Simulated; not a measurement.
Records of electronic-structure calculations.

```xyz
21
Lattice="9.840 0.000 0.000 -4.920 8.522 0.000 0.000 0.000 22.081" Properties=species:S:1:pos:R:3 subject="Simulated STM of SO2 on blue phosphorene, other site" method="plane-wave DFT, PBE-D3(BJ), built-in PAW; Tersoff-Hamann images (and 1 further level or step)" program="unnamed code" settings_of_one_run="cutoff 420 eV, 6×6×1 k-mesh, Fermi-Dirac occupations, smearing width 0.05 eV, surface SO2 on blue phosphorene, other site, biases (-1, -1.5, -2.5, 1, 1.5, 2.5) V, heights (3, 5) Å, PAW set soft 2" cost="4 runs, 19 min in all on 4 threads of Intel Xeon Platinum 8375C at 2.90GHz (Ice Lake), shared host (the runs of this entry)" notes="The program’s warnings: xc potential rough in thin density. The in-plane cell was held at the value typed in, not relaxed." filled_states_sample_bias_minus_1_v_setpoint_the_mean_density_at_3_a="corrugation 2.2 Å, highest 1.4 Å off the nearest upper atom (S)" filled_states_sample_bias_minus_1_v_setpoint_the_mean_density_at_5_a="corrugation 2.7 Å, highest 1.8 Å off the nearest upper atom (S)" filled_states_sample_bias_minus_1p5_v_setpoint_the_mean_density_at_3_a="corrugation 1.7 Å, highest 1.2 Å off the nearest upper atom (S)" filled_states_sample_bias_minus_1p5_v_setpoint_the_mean_density_at_5_a="corrugation 1.4 Å, highest 1.6 Å off the nearest upper atom (S)" filled_states_sample_bias_minus_2p5_v_setpoint_the_mean_density_at_5_a="corrugation 2.0 Å, highest over S" empty_states_sample_bias_plus_1_v_setpoint_the_mean_density_at_5_a="corrugation 2.8 Å, highest 1.2 Å off the nearest upper atom (S)" empty_states_sample_bias_plus_1p5_v_setpoint_the_mean_density_at_5_a="corrugation 3.4 Å, highest 1.1 Å off the nearest upper atom (S)" empty_states_sample_bias_plus_2p5_v_setpoint_the_mean_density_at_5_a="corrugation 2.6 Å, highest 1.0 Å off the nearest upper atom (S)"
P     1.640    0.947    8.500
P     0.002    3.768    8.546
P    -1.613    6.587    8.522
P     4.921    0.917    8.522
P     3.278    3.767    8.545
P     1.640    6.600    8.551
P     8.200    0.917    8.523
P     6.560    3.765    8.520
P     4.895    6.587    8.520
P     0.000    1.861    9.766
P    -1.649    4.703    9.782
P    -3.279    7.556    9.688
P     3.281    1.861    9.765
P     1.640    4.708    9.796
P     0.000    7.557    9.784
P     6.560    1.870    9.759
P     4.928    4.703    9.781
P     3.282    7.557    9.782
S     1.660   -1.194   12.791
O     2.937   -1.891   12.894
O     0.437   -1.980   12.908
```

[Logs are printed without paths, hosts, clocks, repeated set-up lines and the standing remarks that a program may print on its own settings, such as how far it seeks lower states.]

[Hosts, paths, dates, database ids (printed as entryN), source tags and the programs' standing remarks are cut or masked in the printed files.]
